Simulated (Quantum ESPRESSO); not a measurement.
# Magnetic state of two Cr on Al sites of AlN, 3.11 Å apart from several starts

Aim: find out which collinear order of two Cr on Al sites of AlN, 3.11 Å apart costs least.

Method: PBE with U = 3.5 eV on Cr d (ortho-atomic projectors); plane waves with GBRV 1.5 PBE potentials, no spin-orbit coupling, in Quantum ESPRESSO 7.5.

## Step 1: The starting structure

The cell holds 16 atoms: 2 Cr, 6 Al and 8 N. Its edges and angles: a = 6.224 Å, b = 6.224 Å, c = 4.982 Å, α = 90.0°, β = 90.0°, γ = 120.0°. It derives from AlN.

The lattice constants of the host were typed from memory of published values.

## Step 2: Run 1 (ferro ++)

The signs are those of the starting moments on the seeded atoms, the atoms that are given a moment.

pw.in reads:

```
&CONTROL
  calculation = 'scf'
  prefix = 'pwscf'
  outdir = './tmp'
  pseudo_dir = './pseudo'
  disk_io = 'nowf'
/
&SYSTEM
  ibrav = 0
  celldm(1) = 8
  nat = 16
  ntyp = 3
  ecutwfc = 40
  ecutrho = 280
  nbnd = 64
  occupations = 'smearing'
  smearing = 'fd'
  degauss = 0.00367493
  nspin = 2
  starting_magnetization(1) = 0.2857
  starting_magnetization(2) = 0
  starting_magnetization(3) = 0
/
&ELECTRONS
  conv_thr = 3.2d-08
  electron_maxstep = 150
  mixing_beta = 0.3
/
ATOMIC_SPECIES
Cr     51.9961 cr_pbe_v1.5.uspp.F.UPF
Al     26.9815 al_pbe_v1.uspp.F.UPF
N      14.0070 n_pbe_v1.2.uspp.F.UPF
CELL_PARAMETERS alat
   1.4702069249588    0.0000000000000    0.0000000000000
  -0.7351034624794    1.2732365191053    0.0000000000000
   0.0000000000000    0.0000000000000    1.1768269441107
ATOMIC_POSITIONS crystal
Cr      0.1666666700    0.3333333300    0.0000000000
Al      0.3333333300    0.1666666700    0.5000000000
N       0.1666666700    0.3333333300    0.3820000000
N       0.3333333300    0.1666666700    0.8820000000
Cr      0.1666666700    0.8333333300    0.0000000000
Al      0.3333333300    0.6666666700    0.5000000000
N       0.1666666700    0.8333333300    0.3820000000
N       0.3333333300    0.6666666700    0.8820000000
Al      0.6666666700    0.3333333300    0.0000000000
Al      0.8333333300    0.1666666700    0.5000000000
N       0.6666666700    0.3333333300    0.3820000000
N       0.8333333300    0.1666666700    0.8820000000
Al      0.6666666700    0.8333333300    0.0000000000
Al      0.8333333300    0.6666666700    0.5000000000
N       0.6666666700    0.8333333300    0.3820000000
N       0.8333333300    0.6666666700    0.8820000000
K_POINTS automatic
5 5 5 0 0 0
HUBBARD {ortho-atomic}
U Cr-3d 3.5000
```

The run is started by

```
$ OMP_NUM_THREADS=1 mpirun -n 4 pw.x -nk 4 -in pw.in > pw.out
```

Log:

```text
Program PWSCF v.7.5 starts

     Found identity + (  0.0000 -0.5000  0.0000) symmetry
     This is a supercell, fractional translations are disabled
     Message from routine setup:
     using ibrav=0 with symmetry is DISCOURAGED, use correct ibrav instead

     K-points division:     npool     =       4
     Subspace diagonalization in iterative solution of the eigenvalue problem:

     G-vector sticks info
     --------------------
     sticks:   dense  smooth     PW     G-vecs:    dense   smooth      PW
     Sum        2677    1519    433                89175    38515    5817

     Using Slab Decomposition

     bravais-lattice index     =            0
     lattice parameter (alat)  =       8.0000  a.u.
     unit-cell volume          =    1127.8987 (a.u.)^3
     number of atoms/cell      =           16
     number of atomic types    =            3
     number of electrons       =        86.00
     number of Kohn-Sham states=           64
     kinetic-energy cutoff     =      40.0000  Ry
     charge density cutoff     =     280.0000  Ry
     scf convergence threshold =      3.2E-08
     mixing beta               =       0.3000
     number of iterations used =            8  plain     mixing
     Exchange-correlation= SLA  PW   PBE  PBE
                           (   1   4   3   4   0   0   0)
     Hubbard projectors: ortho-atomic
     Hubbard parameters of DFT+U (Dudarev formulation) in eV:
     U(Cr-3d) =  3.5000

     Internal variables: lda_plus_u =T, lda_plus_u_kind = 0

     Internal variables: orbital_resolved =F, hub_pot_fix =F, apply_U = F

     celldm(1)=   8.000000  celldm(2)=   0.000000  celldm(3)=   0.000000
     celldm(4)=   0.000000  celldm(5)=   0.000000  celldm(6)=   0.000000

     crystal axes: (cart. coord. in units of alat)
               a(1) = (   1.470207   0.000000   0.000000 )
               a(2) = (  -0.735103   1.273237   0.000000 )
               a(3) = (   0.000000   0.000000   1.176827 )

     reciprocal axes: (cart. coord. in units 2 pi/alat)
               b(1) = (  0.680176  0.392700 -0.000000 )
               b(2) = (  0.000000  0.785400  0.000000 )
               b(3) = (  0.000000 -0.000000  0.849743 )

     PseudoPot. # 1 for Cr read from file:
     cr_pbe_v1.5.uspp.F.UPF
     Pseudo is Ultrasoft + core correction, Zval = 14.0
     Generated by new atomic code, or converted to UPF format
     Using radial grid of  857 points,  6 beta functions with:
                l(1) =   0
                l(2) =   0
                l(3) =   1
                l(4) =   1
                l(5) =   2
                l(6) =   2
     Q(r) pseudized with  8 coefficients,  rinner =    0.950   0.950   0.950
                                                       0.950   0.950

     PseudoPot. # 2 for Al read from file:
     al_pbe_v1.uspp.F.UPF
     Pseudo is Ultrasoft + core correction, Zval =  3.0
     Generated by new atomic code, or converted to UPF format
     Using radial grid of  893 points,  3 beta functions with:
                l(1) =   0
                l(2) =   1
                l(3) =   2
     Q(r) pseudized with  8 coefficients,  rinner =    0.900   0.900   0.900
                                                       0.900   0.900

     PseudoPot. # 3 for N  read from file:
     n_pbe_v1.2.uspp.F.UPF
     Pseudo is Ultrasoft + core correction, Zval =  5.0
     Generated by new atomic code, or converted to UPF format
     Using radial grid of  729 points,  4 beta functions with:
                l(1) =   0
                l(2) =   0
                l(3) =   1
                l(4) =   1
     Q(r) pseudized with  8 coefficients,  rinner =    0.900   0.900   0.900

     atomic species   valence    mass     pseudopotential
     Cr               14.00    51.99610     Cr( 1.00)
     Al                3.00    26.98150     Al( 1.00)
     N                 5.00    14.00700     N ( 1.00)

     Starting magnetic structure
     atomic species   magnetization
     Cr              0.286
     Al              0.000
     N               0.000

      2 Sym. Ops. (no inversion) found

   Cartesian axes

     site n.     atom                  positions (alat units)
         1        Cr     tau(   1) = (   0.0000000   0.4244122   0.0000000  )
         2        Al     tau(   2) = (   0.3675517   0.2122061   0.5884135  )
         3        N      tau(   3) = (   0.0000000   0.4244122   0.4495479  )
         4        N      tau(   4) = (   0.3675517   0.2122061   1.0379614  )
         5        Cr     tau(   5) = (  -0.3675517   1.0610304   0.0000000  )
         6        Al     tau(   6) = (  -0.0000000   0.8488244   0.5884135  )
         7        N      tau(   7) = (  -0.3675517   1.0610304   0.4495479  )
         8        N      tau(   8) = (  -0.0000000   0.8488244   1.0379614  )
         9        Al     tau(   9) = (   0.7351035   0.4244122   0.0000000  )
        10        Al     tau(  10) = (   1.1026552   0.2122061   0.5884135  )
        11        N      tau(  11) = (   0.7351035   0.4244122   0.4495479  )
        12        N      tau(  12) = (   1.1026552   0.2122061   1.0379614  )
        13        Al     tau(  13) = (   0.3675517   1.0610304   0.0000000  )
        14        Al     tau(  14) = (   0.7351035   0.8488244   0.5884135  )
        15        N      tau(  15) = (   0.3675517   1.0610304   0.4495479  )
        16        N      tau(  16) = (   0.7351035   0.8488244   1.0379614  )

     number of k points=    39  Fermi-Dirac smearing, width (Ry)=  0.0037
                       cart. coord. in units 2pi/alat
        k(    1) = (   0.0000000   0.0000000   0.0000000), wk =   0.0080000
        k(    2) = (   0.0000000   0.0000000   0.1699485), wk =   0.0160000
        k(    3) = (   0.0000000   0.0000000   0.3398970), wk =   0.0160000
        k(    4) = (   0.0000000   0.1570800   0.0000000), wk =   0.0320000
        k(    5) = (   0.0000000   0.1570800   0.1699485), wk =   0.0320000
        [... 34 further k-points ...]

     Dense  grid:    89175 G-vectors     FFT dimensions: (  64,  64,  54)

     Smooth grid:    38515 G-vectors     FFT dimensions: (  48,  48,  40)

     Check: negative core charge=   -0.000002
     Generating pointlists ...
     new r_m :   0.1842 (alat units)  1.4736 (a.u.) for type    1
     new r_m :   0.1842 (alat units)  1.4736 (a.u.) for type    2
     new r_m :   0.1842 (alat units)  1.4736 (a.u.) for type    3

     Initial potential from superposition of free atoms

     starting charge      83.9851, renormalised to      86.0000

     negative rho (up, down):  1.119E-03 5.852E-04

     STARTING HUBBARD OCCUPATIONS:

     =================== HUBBARD OCCUPATIONS ===================
     ------------------------ ATOM    1 ------------------------
     Tr[ns(  1)] (up, down, total) =   3.40000  0.00000  3.40000
     Atomic magnetic moment for atom   1 =   3.40000
     [... lines left out ...]
     ------------------------ ATOM    5 ------------------------
     Tr[ns(  5)] (up, down, total) =   3.40000  0.00000  3.40000
     Atomic magnetic moment for atom   5 =   3.40000
     [... lines left out ...]
     Number of occupied Hubbard levels =    6.8000

     Atomic wfc used for Hubbard projectors are orthogonalized

     Starting wfcs are   76 randomized atomic wfcs

     Self-consistent Calculation

     iteration #  1     ecut=    40.00 Ry     beta= 0.30
     Davidson diagonalization with overlap
     ethr =  1.00E-02,  avg # of iterations =  3.9

     =================== HUBBARD OCCUPATIONS ===================
     ------------------------ ATOM    1 ------------------------
     Tr[ns(  1)] (up, down, total) =   3.45112  0.40207  3.85319
     Atomic magnetic moment for atom   1 =   3.04905
     [... lines left out ...]
     ------------------------ ATOM    5 ------------------------
     Tr[ns(  5)] (up, down, total) =   3.45112  0.40207  3.85319
     Atomic magnetic moment for atom   5 =   3.04905
     [... lines left out ...]
     Number of occupied Hubbard levels =    7.7064

     negative rho (up, down):  0.000E+00 2.938E-03

     total energy              =    -552.58697038 Ry
     estimated scf accuracy    <       3.90308316 Ry

     total magnetization       =     6.00 Bohr mag/cell
     absolute magnetization    =     6.68 Bohr mag/cell

     iteration #  2     ecut=    40.00 Ry     beta= 0.30
     Davidson diagonalization with overlap
     ethr =  4.54E-03,  avg # of iterations =  2.0

     negative rho (up, down):  0.000E+00 4.378E-03

     total energy              =    -553.06616839 Ry
     estimated scf accuracy    <       0.44008372 Ry

     total magnetization       =     6.00 Bohr mag/cell
     absolute magnetization    =     7.11 Bohr mag/cell

     iteration #  3     ecut=    40.00 Ry     beta= 0.30
     Davidson diagonalization with overlap
     ethr =  5.12E-04,  avg # of iterations =  4.4

     negative rho (up, down):  0.000E+00 5.523E-03

     total energy              =    -553.13499758 Ry
     estimated scf accuracy    <       0.14165526 Ry

     total magnetization       =     6.00 Bohr mag/cell
     absolute magnetization    =     6.88 Bohr mag/cell

     [... further iterations left out ...]

     iteration # 17     ecut=    40.00 Ry     beta= 0.30
     Davidson diagonalization with overlap
     ethr =  1.64E-10,  avg # of iterations =  2.0

     negative rho (up, down):  0.000E+00 7.862E-03

     total energy              =    -553.16133519 Ry
     estimated scf accuracy    <       0.00000009 Ry

     total magnetization       =     6.00 Bohr mag/cell
     absolute magnetization    =     6.99 Bohr mag/cell

     iteration # 18     ecut=    40.00 Ry     beta= 0.30
     Davidson diagonalization with overlap
     ethr =  1.06E-10,  avg # of iterations =  2.0

     negative rho (up, down):  0.000E+00 7.861E-03

     total energy              =    -553.16133531 Ry
     estimated scf accuracy    <       0.00000006 Ry

     total magnetization       =     6.00 Bohr mag/cell
     absolute magnetization    =     6.99 Bohr mag/cell

     iteration # 19     ecut=    40.00 Ry     beta= 0.30
     Davidson diagonalization with overlap
     ethr =  6.68E-11,  avg # of iterations =  2.1

     negative rho (up, down):  0.000E+00 7.860E-03

     total energy              =    -553.16133539 Ry
     estimated scf accuracy    <       0.00000004 Ry

     total magnetization       =     6.00 Bohr mag/cell
     absolute magnetization    =     6.99 Bohr mag/cell

     iteration # 20     ecut=    40.00 Ry     beta= 0.30
     Davidson diagonalization with overlap
     ethr =  4.35E-11,  avg # of iterations =  2.2

     negative rho (up, down):  0.000E+00 7.861E-03

     Magnetic moment per site  (integrated on atomic sphere of radius R)
     atom   1 (R=0.184)  charge= 10.7256  magn=  2.3547
     atom   2 (R=0.184)  charge=  0.4641  magn=  0.0088
     atom   3 (R=0.184)  charge=  4.1763  magn= -0.0306
     atom   4 (R=0.184)  charge=  4.1675  magn= -0.1245
     atom   5 (R=0.184)  charge= 10.7256  magn=  2.3547
     atom   6 (R=0.184)  charge=  0.4641  magn=  0.0088
     atom   7 (R=0.184)  charge=  4.1763  magn= -0.0306
     atom   8 (R=0.184)  charge=  4.1675  magn= -0.1245
     atom   9 (R=0.184)  charge=  0.4636  magn=  0.0115
     atom  10 (R=0.184)  charge=  0.4638  magn=  0.0051
     atom  11 (R=0.184)  charge=  4.1793  magn=  0.0002
     atom  12 (R=0.184)  charge=  4.1784  magn= -0.0310
     atom  13 (R=0.184)  charge=  0.4636  magn=  0.0115
     atom  14 (R=0.184)  charge=  0.4638  magn=  0.0051
     atom  15 (R=0.184)  charge=  4.1793  magn=  0.0002
     atom  16 (R=0.184)  charge=  4.1784  magn= -0.0310

     End of self-consistent calculation

     =================== HUBBARD OCCUPATIONS ===================
     ------------------------ ATOM    1 ------------------------
     Tr[ns(  1)] (up, down, total) =   3.67191  0.64128  4.31319
     Atomic magnetic moment for atom   1 =   3.03062
     [... lines left out ...]
     ------------------------ ATOM    5 ------------------------
     Tr[ns(  5)] (up, down, total) =   3.67191  0.64128  4.31319
     Atomic magnetic moment for atom   5 =   3.03062
     [... lines left out ...]
     Number of occupied Hubbard levels =    8.6264

     [... lines left out ...]
     the Fermi energy is    10.9372 ev

!    total energy              =    -553.16133548 Ry
     estimated scf accuracy    <       0.00000002 Ry
     smearing contrib. (-TS)   =      -0.00122395 Ry
     internal energy E=F+TS    =    -553.16011153 Ry

     The total energy is F=E-TS. E is the sum of the following terms:
     one-electron contribution =    -283.03398391 Ry
     hartree contribution      =     188.71836859 Ry
     xc contribution           =    -115.57381718 Ry
     ewald contribution        =    -343.60096761 Ry
     Hubbard energy            =       0.33028858 Ry

     total magnetization       =     6.00 Bohr mag/cell
     absolute magnetization    =     6.99 Bohr mag/cell

     convergence has been achieved in  20 iterations

=------------------------------------------------------------------------------=
   JOB DONE.
=------------------------------------------------------------------------------=
```

It took 3.7 min on 4 MPI ranks of Intel Xeon at 2.70GHz, shared host; peak memory 1.2 GiB.

Spin moment in the atom's sphere by atom:

```csv
atom,spin moment in the atom's sphere (μB)
Cr1,2.35
Al2,0.01
N3,-0.03
N4,-0.12
Cr5,2.35
Al6,0.01
N7,-0.03
N8,-0.12
Al9,0.01
Al10,0.01
N11,0.00
N12,-0.03
Al13,0.01
Al14,0.01
N15,0.00
N16,-0.03
```

Numbers from this step:

| Item | Value |
| --- | --- |
| smearing term TS | 0.01665 eV |
| magnetization | 6 μB |
| absolute magnetization | 6.986 μB |
| final state | ferromagnetic |

Spin density in the ac plane at fractional y = 0.333, with atoms of Cr and N and Al within 0.2 Å of it.

Ten even steps from '0' (-0.1 e/Å³) to '9' (3.1 e/Å³), each cell a mean:
```
02774000000000000
01111000000000000
00000000000000000
00000000000000000
00000000000000000
00000000000000000
00000000000000000
00000000000000000
00000000000000000
00000000000000000
00000000000000000
01332000000000000
03994100000000000
```
Columns run along a (6.2 Å), rows up along c (5.0 Å). Atoms in or near the plane, at fractional coordinates: Cr at (0.17, 0.00), N at (0.17, 0.38), Al at (0.67, 0.00), N at (0.67, 0.38).

Valence density in the ac plane at fractional y = 0.333, with atoms of Cr and N and Al within 0.2 Å of it. It is the smooth field of the valence electrons, not physical close to the nuclei.

Ten steps, logarithmic in the rise over the least value, from '0' (0 e/Å³) to '9' (12 e/Å³), each cell a mean:
```
37998433220101233
24664333220002233
11111122210001222
00000011100000111
00111000001110000
12332100123332100
24665311235654211
35776311246765211
35675310246764201
13554200124543100
13443100012321000
25886210010000000
37998422210311122
```
Columns run along a (6.2 Å), rows up along c (5.0 Å). Atoms in or near the plane, at fractional coordinates: Cr at (0.17, 0.00), N at (0.17, 0.38), Al at (0.67, 0.00), N at (0.67, 0.38).

[end of part 1 of 2]

[Logs and program files are shortened in this print: banners, set-up blocks, solver, clock and traceback lines can be left out without a mark of their own.]

[Logs are printed without paths, hosts, clocks, repeated set-up lines and the standing remarks that a program may print on its own settings, such as how far it seeks lower states.]

[Hosts, paths, dates, database ids (printed as entryN), source tags and the programs' standing remarks are cut or masked in the printed files.]

[Where a cell is said to come from a database of computed structures, the database is the Materials Project.]
